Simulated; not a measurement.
# Amorphous C: valence band and core levels

How wide do site differences make the core lines of amorphous C?

Method: DFT, PBEsol, plane-wave PAW, default files, scalar-relativistic.

## Step 1: The structure

The cell holds 36 atoms: 36 C. Cell: a = 6.512 Å, b = 6.512 Å, c = 6.512 Å, α = 90.0°, β = 90.0°, γ = 90.0°. How the cell was made: glass; density 2.6 g/cm³; hottest run set to 3500 K; random start, relaxed, three short dynamics runs, relaxed.

## Step 2: Dynamics at 3500 K

A short run with the thermostat set to 3500 K, starting from rest and too brief to equilibrate, lets the random network rearrange; the cutoff and mesh are cut down, since only a plausible structure is wanted.

Input file input.yaml:

```yaml
crystal:
  lattice:
    - [6.5121219206, 0.0, 0.0]
    - [0.0, 6.5121219206, 0.0]
    - [0.0, 0.0, 6.5121219206]
  atoms:
    - { symbol: C, position: [0.31019244, 0.34096598, 0.75364759] }
    - { symbol: C, position: [0.20655126, 0.6764987, 0.69440239] }
    - { symbol: C, position: [0.17760125, -0.02096383, 0.26987471] }
    - { symbol: C, position: [0.55322843, 0.45347769, 0.16487729] }
    - { symbol: C, position: [0.34432571, 0.6423103, 0.50867828] }
    - { symbol: C, position: [0.68247678, 1.00829992, 0.78402924] }
    - { symbol: C, position: [0.45249598, 0.10845574, 0.45113744] }
    - { symbol: C, position: [0.29894926, 0.9306323, 0.47994187] }
    - { symbol: C, position: [0.72514214, 0.11073564, 0.18088866] }
    - { symbol: C, position: [0.25975773, 0.90536788, 0.70629006] }
    - { symbol: C, position: [0.66937429, 0.56312091, 0.34651501] }
    - { symbol: C, position: [0.5323162, 0.65919497, 0.81003428] }
    - { symbol: C, position: [0.98674903, 0.5944686, 0.67087196] }
    - { symbol: C, position: [0.32531578, 0.40966294, 0.20403841] }
    - { symbol: C, position: [0.5034743, 0.88973549, 0.78080679] }
    - { symbol: C, position: [0.1093903, 0.24826378, 0.75548524] }
    - { symbol: C, position: [0.0810186, 0.03605399, 0.74162632] }
    - { symbol: C, position: [0.01987724, 0.51198842, 0.44202704] }
    - { symbol: C, position: [0.56900977, 1.00289477, 0.27751722] }
    - { symbol: C, position: [-0.09247262, 0.35139606, 0.08198173] }
    - { symbol: C, position: [0.87937942, 0.47464514, 0.29582938] }
    - { symbol: C, position: [0.68587444, 0.24667213, 0.79868299] }
    - { symbol: C, position: [0.95276564, 0.09454522, 0.15018223] }
    - { symbol: C, position: [0.53681642, 0.65840721, 0.05927837] }
    - { symbol: C, position: [0.89666503, 0.9085071, 0.79414407] }
    - { symbol: C, position: [0.68604628, 0.29092883, 0.05412276] }
    - { symbol: C, position: [0.93784976, 0.38730417, 0.81427729] }
    - { symbol: C, position: [0.27537292, 0.61971152, 0.05922325] }
    - { symbol: C, position: [0.55730713, 0.54176089, 0.55929635] }
    - { symbol: C, position: [0.60557113, 0.77903486, 0.23163249] }
    - { symbol: C, position: [0.50926181, 0.30252367, 0.63309134] }
    - { symbol: C, position: [0.32333086, 0.55510463, 0.83886221] }
    - { symbol: C, position: [0.99721474, 0.91352175, 1.00441209] }
    - { symbol: C, position: [0.23724126, 0.49659251, 0.3919684] }
    - { symbol: C, position: [0.34016685, 0.14048493, 0.24513101] }
    - { symbol: C, position: [0.14772804, 0.80405129, 0.10751903] }
kpoints:
  mp_grid: { grid: [1, 1, 1] }
scf:
  occupations: { method: fermi_dirac, width: 0.1 }
  n_extra_bands: 24
hamiltonian:
  xc: pbesol
  pseudopotentials: { kind: paw }
output:
  forces: true
basis:
  ecutwfc: 320
md:
  timestep: 1.5
  n_steps: 150
  ensemble: nvt_langevin
  temperature: 3500
  seed: 1
```

Run with:

```
> dft run input.yaml --threads 8 --pin off --max-ram 40960MiB --backend cuda --events-out ev --progress --plain --runs-dir out
```

Numbers of over 12 decimals in the logs are rounded to 6 here.

Output:

```text
Warning: md: disabling space-group detection — thermal motion breaks the input geometry's symmetry, so no spatial operation reduces the k-mesh or symmetrises the density; time reversal is kept, so that k and −k are solved as one point where they differ and the mesh holds both, and exact exchange and, on two spinor components, a DFT+U term hold to it where the run has them: on two components no moment then forms, and  [...]
Warning: basis.ecutwfc = 320 eV is below the records' recommended 420 eV, and the density's cutoff is lower with it unless basis.ecutrho_ratio is high enough to keep the records' density cutoff: compare with a run at a higher cutoff
scf.n_extra_bands = 24 over 72 filled bands (N_el = 144.0): the run solves 96 bands
Engine: dft, aarch64-unknown-linux-gnu
Pseudopotentials: kind: paw
Pseudopotential: C, paw, valence charge 4, recommended cutoff 420 eV (normal), C.paw
Functional definition: PBEsol
  exchange = pbesol_x
  correlation = pbesol_c
[...]
Crystal: 36 atoms, lattice volume = 276.164 Å³
Basis set: ecut = 320 eV, 3695 PW (Γ), exchange–correlation on 80×80×80 points (8 copies of the dense FFT grid, shifted against one another)
Bands: 96, of which v1, the nominal top of the filled ones, is band 72 counted from 1 (71 counted from 0)
Symmetry: 1 space group operations
k-points: 1
Non-local potential: C, projectors of the file, l = 0: 2, l = 1: 2, l = 2: 1
PAW form: soft (Blöchl's): semilocal exchange-correlation on the pseudo side does not see the compensation charge
PAW frozen core: C, regenerated for the run's functional, and the local potential with it (the file was generated under x = pbe(κ = 0.804, μ = 0.219515), c = pbe(β = 0.066725))
PAW one-centre angular grid: C, 110 points (default); XC on 64 Gauss nodes
Initial density: superposition of atomic densities (neutral atoms: chi_scale 0, normalization atom), corrected by the library's trained network
Initial wavefunctions: pseudopotential atomic-orbital guess
[...]
Functional: x = pbesol(κ = 0.804, μ = 0.123457), c = pbesol(β = 0.046)
SCF iter   1: F=—  HF=-8842.194787 eV  |F-HF|=—  |Δ(HF+E_count)|=         —  Δρ=2.03e-2  dr2=1.17e0  ethr=1.77e-3  ⟨swp⟩=7.0  Hψ=449  notcnv=0
preconditioner: auto → Resta (q_TF=auto, 2.448 Å⁻¹)  ε∞=5.3  [insulator: Δε(μ)=0.695 eV  Ē_g=12.914 eV  σ=0.100 eV  W_gap=0.94  n_scr=80 (ndim 8)  ℏωp=26.8 eV  f_vac=0.027  D(μ)=1.18/eV (n_scr^D=0)  ε∞_Penn≈5.3]
SCF iter   2: F=—  HF=-8841.948303 eV  |F-HF|=—  |Δ(HF+E_count)|=   2.46e-1  Δρ=9.60e-3  dr2=1.85e-1  ethr=8.12e-4  ⟨swp⟩=3.0  Hψ=174  notcnv=0  defer=9
preconditioner: auto → LDOS  [insulator: Δε(μ)=0.631 eV  Ē_g=12.920 eV  σ=0.100 eV  W_gap=0.92  n_scr=80 (ndim 8)  ℏωp=26.8 eV  f_vac=0.028  D(μ)=1.60/eV (n_scr^D=6)  ε∞_Penn≈5.3  β→1.0]
[...]
SCF 1 converged in 10 iterations: F = -8841.901251 eV  dr2 = 1.97e-8
  greatest PAW one-centre occupation: 0.680 electrons in one spin orbital (limit 2), on the C atom at site 33 (counted from 0), in its partial waves of l = 0
md step     0: t =     0.00 fs  T =     0.0 K  F+E_penalty+E_count = -8841.90125068 eV  E_kin = 0.000000 eV  (10 SCF iters)
[...]
SCF 2 converged in 7 iterations: F = -8841.909166 eV  dr2 = 7.61e-9
md step     1: t =     1.50 fs  T =   103.2 K  F+E_penalty+E_count = -8841.90916555 eV  E_kin = 0.480122 eV  (7 SCF iters)
[...]
SCF 3 converged in 8 iterations: F = -8841.882538 eV  dr2 = 6.27e-9
  greatest PAW one-centre occupation: 0.682 electrons in one spin orbital (limit 2), on the C atom at site 33 (counted from 0), in its partial waves of l = 0
md step     2: t =     3.00 fs  T =   224.8 K  F+E_penalty+E_count = -8841.88253849 eV  E_kin = 1.045991 eV  (8 SCF iters)
[... from here on, the SCF cycles and remarks between the steps are left out ...]
md step     3: t =     4.50 fs  T =   272.7 K  F+E_penalty+E_count = -8841.76596732 eV  E_kin = 1.268944 eV  (8 SCF iters)
md step    33: t =    49.50 fs  T =  1278.8 K  F+E_penalty+E_count = -8837.50250593 eV  E_kin = 5.950571 eV  (7 SCF iters)
md step    34: t =    51.00 fs  T =  1379.3 K  F+E_penalty+E_count = -8837.50061380 eV  E_kin = 6.418545 eV  (7 SCF iters)
md step    35: t =    52.50 fs  T =  1560.6 K  F+E_penalty+E_count = -8837.55312512 eV  E_kin = 7.261982 eV  (7 SCF iters)
md step    36: t =    54.00 fs  T =  1623.1 K  F+E_penalty+E_count = -8837.62615522 eV  E_kin = 7.552786 eV  (8 SCF iters)
md step    37: t =    55.50 fs  T =  1829.9 K  F+E_penalty+E_count = -8837.60315976 eV  E_kin = 8.515402 eV  (8 SCF iters)
md step    38: t =    57.00 fs  T =  1766.6 K  F+E_penalty+E_count = -8837.18200227 eV  E_kin = 8.220420 eV  (8 SCF iters)
md step    39: t =    58.50 fs  T =  1608.0 K  F+E_penalty+E_count = -8836.41776505 eV  E_kin = 7.482414 eV  (8 SCF iters)
md step    40: t =    60.00 fs  T =  1461.5 K  F+E_penalty+E_count = -8835.68675919 eV  E_kin = 6.800706 eV  (10 SCF iters)
md step    41: t =    61.50 fs  T =  1525.7 K  F+E_penalty+E_count = -8835.38012587 eV  E_kin = 7.099517 eV  (9 SCF iters)
md step    42: t =    63.00 fs  T =  1424.9 K  F+E_penalty+E_count = -8835.51797278 eV  E_kin = 6.630614 eV  (9 SCF iters)
md step    43: t =    64.50 fs  T =  1522.0 K  F+E_penalty+E_count = -8835.70218997 eV  E_kin = 7.082210 eV  (9 SCF iters)
md step    44: t =    66.00 fs  T =  1667.3 K  F+E_penalty+E_count = -8835.88971005 eV  E_kin = 7.758516 eV  (10 SCF iters)
md step    45: t =    67.50 fs  T =  1954.0 K  F+E_penalty+E_count = -8836.11457203 eV  E_kin = 9.092473 eV  (9 SCF iters)
md step    46: t =    69.00 fs  T =  2082.4 K  F+E_penalty+E_count = -8836.20780722 eV  E_kin = 9.690343 eV  (8 SCF iters)
md step    47: t =    70.50 fs  T =  2088.2 K  F+E_penalty+E_count = -8836.15335599 eV  E_kin = 9.717063 eV  (8 SCF iters)
md step    48: t =    72.00 fs  T =  2080.8 K  F+E_penalty+E_count = -8836.12261885 eV  E_kin = 9.682584 eV  (8 SCF iters)
md step    49: t =    73.50 fs  T =  2089.0 K  F+E_penalty+E_count = -8836.20178358 eV  E_kin = 9.720724 eV  (8 SCF iters)
md step    50: t =    75.00 fs  T =  2147.1 K  F+E_penalty+E_count = -8836.43656164 eV  E_kin = 9.991119 eV  (10 SCF iters)
md step    51: t =    76.50 fs  T =  2144.7 K  F+E_penalty+E_count = -8836.70573022 eV  E_kin = 9.980145 eV  (8 SCF iters)
[...]
SCF iter   1: F=—  HF=-8836.889065 eV  |F-HF|=—  |Δ(HF+E_count)|=         —  Δρ=2.07e-3  dr2=9.22e-3  ethr=8.55e-5  ⟨swp⟩=5.0  Hψ=240  notcnv=0  defer=8
[...]
SCF iter   2: F=—  HF=-8836.887153 eV  |F-HF|=—  |Δ(HF+E_count)|=   1.91e-3  Δρ=1.05e-3  dr2=4.86e-3  ethr=6.40e-6  ⟨swp⟩=2.0  Hψ=172  notcnv=0  defer=8
SCF iter   3: F=—  HF=-8836.885743 eV  |F-HF|=—  |Δ(HF+E_count)|=   1.41e-3  Δρ=3.33e-4  dr2=5.53e-4  ethr=3.38e-6  ⟨swp⟩=2.0  Hψ=145  notcnv=0  defer=8
SCF iter   4: F=—  HF=-8836.885461 eV  |F-HF|=—  |Δ(HF+E_count)|=   2.82e-4  Δρ=1.01e-4  dr2=3.47e-5  ethr=3.84e-7  ⟨swp⟩=2.0  Hψ=134  notcnv=0  defer=8
SCF iter   5: F=—  HF=-8836.885233 eV  |F-HF|=—  |Δ(HF+E_count)|=   2.28e-4  Δρ=4.16e-5  dr2=5.67e-6  ethr=2.41e-8  ⟨swp⟩=2.0  Hψ=143  notcnv=0  defer=8
SCF iter   6: F=—  HF=-8836.885232 eV  |F-HF|=—  |Δ(HF+E_count)|=   8.20e-7  Δρ=1.35e-5  dr2=4.92e-7  ethr=3.94e-9  ⟨swp⟩=2.0  Hψ=126  notcnv=0  defer=8
SCF iter   7: F=—  HF=-8836.885232 eV  |F-HF|=—  |Δ(HF+E_count)|=   2.12e-8  Δρ=4.73e-6  dr2=5.18e-8  ethr=3.42e-10  ⟨swp⟩=2.0  Hψ=135  notcnv=0  defer=8
SCF iter   8: F=-8836.885232 eV  HF=-8836.885232 eV  |F-HF|=4.05e-9  |Δ(HF+E_count)|=   3.04e-9  Δρ=1.80e-6  dr2=8.66e-9  ethr=2.50e-11  ⟨swp⟩=4.0  Hψ=293  notcnv=0
SCF 53 converged in 8 iterations: F = -8836.885232 eV  dr2 = 8.66e-9
md step    52: t =    78.00 fs  T =  2184.6 K  F+E_penalty+E_count = -8836.88523205 eV  E_kin = 10.165886 eV  (8 SCF iters)
[...]
```

It took 26 s on 1 × NVIDIA GB200 with 8 threads of Arm Neoverse V2, shared host; peak memory 1 GiB; 43 s of CPU time.

The trajectory, sampled:

```
time (fs)  T (K)  potential (meV/atom)
      0.0      0                   0.0
     15.0    490                  53.6
     30.0   1041                  84.7
     45.0   1189                 125.8
     60.0   1461                 172.6
     75.0   2147                 151.8
     90.0   2556                 130.1
    105.0   3149                 116.5
    120.0   2946                 188.8
    135.0   2913                 214.3
    150.0   2797                 256.3
    165.0   3049                 257.8
    180.0   3214                 247.2
    195.0   2837                 290.4
    210.0   3195                 281.9
    225.0   3782                 184.1
```

Mean square displacement at the end: C 0.36 Å².

Positions (Å) and forces (eV/Å) at 225.0 fs:

```xyz
36
Lattice="6.512 0.000 0.000 0.000 6.512 0.000 0.000 0.000 6.512" Properties=species:S:1:pos:R:3:forces:R:3 pbc="T T T"
C     2.109    2.016    5.409    1.787   -3.248    5.538
C     1.046    3.911    4.627   -0.387   -2.860   -0.995
C     0.657   -0.102    1.616    1.121    3.297    0.007
C     2.954    1.881    0.325   -2.274   -0.427   -1.831
C     2.023    3.761    3.513   -3.077   -3.679   -1.861
C     4.565    6.192    4.698    1.475   -2.723    0.070
C     2.785   -0.569    2.431   -0.397    4.930   -2.568
C     2.489    5.101    3.461   -4.414    2.853    5.286
C     4.714    0.229    1.165    4.193    0.594    0.924
C     1.177    5.345    4.370    4.735   -3.713   -4.108
C     3.784    3.033    2.343   -0.589   -0.281   -1.647
C     3.036    4.483    5.697    4.440   -0.693    3.488
C     6.449    2.887    4.391   -0.339    2.814   -4.565
C     2.102    2.192    1.550    2.984   -4.717    1.674
C     3.364    5.402    4.745   -1.740   -0.656   -2.383
C     0.726    1.051    5.239    0.439    2.686   -0.309
C     0.469   -0.318    4.920   -3.483    5.245    2.484
C    -0.319    2.907    2.750    4.700   -0.115    3.399
C     4.029    5.616    2.042    2.404    2.567   -4.118
C    -0.968    2.290    0.514    2.896   -2.213    0.190
C     5.226    2.799    1.831   -2.519    1.507    2.182
C     4.627    1.072    4.994   -1.389    2.869    1.276
C     6.109    0.705    1.406   -6.610    1.989   -1.541
C     4.275    4.438    0.035   -2.318   -2.437    6.091
C     5.747    5.275    5.137   -0.806    7.134    0.434
C     4.519    1.407    0.230   -9.318   -3.934   -0.884
C     6.044    1.920    5.327   -1.523   -0.452   -0.351
C     1.066    4.031    0.857    0.464    0.880   -1.666
C     2.993    2.749    3.581    5.167    1.987   -5.329
C     4.145    4.270    1.581   -0.852   -1.042   -0.594
C     3.286    1.872    4.470    0.019   -2.735    3.952
C     1.772    3.579    5.893    1.181    0.683    0.146
C     5.574    5.052    6.520    0.701    1.125   -1.436
C     1.070    3.179    2.046    2.219    0.723    0.654
C     1.887    0.605    1.866    3.609   -0.778    1.789
C     0.404    5.298    0.949   -2.497   -7.179   -3.399
```

From the last frames. Pair distribution g(r), C–C against r; read off at these points:

| r (Å) | pair distribution g(r), C–C |
| --- | --- |
| 0.03 | 0 |
| 0.14 | 0 |
| 0.26 | 0 |
| 0.37 | 0 |
| 0.54 | 0 |
| 0.66 | 0 |
| 0.77 | 0 |
| 0.88 | 0 |
| 1.00 | 0 |
| 1.11 | 0 |
| 1.23 | 0.248 |
| 1.34 | 1.45 |
| 1.45 | 2.99 |
| 1.51 | 2.06 |
| 1.62 | 0.818 |
| 1.74 | 0.468 |
| 1.85 | 0.282 |
| 1.97 | 0.231 |
| 2.08 | 0.241 |
| 2.19 | 0.680 |
| 2.36 | 0.958 |
| 2.48 | 1.31 |
| 2.59 | 1.60 |
| 2.71 | 1.43 |
| 2.82 | 0.888 |
| 2.93 | 0.821 |
| 3.05 | 0.929 |
| 3.22 | 1.08 |
| 3.33 | 0.844 |
| 3.45 | 1.04 |
| 3.56 | 1.08 |
| 3.62 | 1.22 |
| 3.68 | 1.09 |
| 3.79 | 1.09 |
| 3.90 | 1.11 |
| 4.02 | 1.01 |
| 4.19 | 0.899 |
| 4.30 | 0.904 |
| 4.42 | 0.938 |
| 4.53 | 0.866 |

Beyond half the shortest lattice vector, 3.3 Å, g(r) counts periodic images.

This step gave:

```
free energy             : -8835.2721 eV
energy at zero smearing : -8835.2056 eV
smearing term TS        : 0.1330 eV
Fermi energy            : 9.040 eV
gap by band count       : 0.4756 eV
symmetry operations     : 1
```

(Part 1 of 6 ends here.)

[Logs are printed without paths, hosts, clocks, repeated set-up lines and the standing remarks that a program may print on its own settings, such as how far it seeks lower states.]

[Hosts, paths, dates, database ids (printed as entryN), source tags and the programs' standing remarks are cut or masked in the printed files.]

[Maps of the electrostatic potential energy from the program leave out the sawtooth potential of an applied field or a dipole correction, so their vacuum need not be flat; work functions include it.]
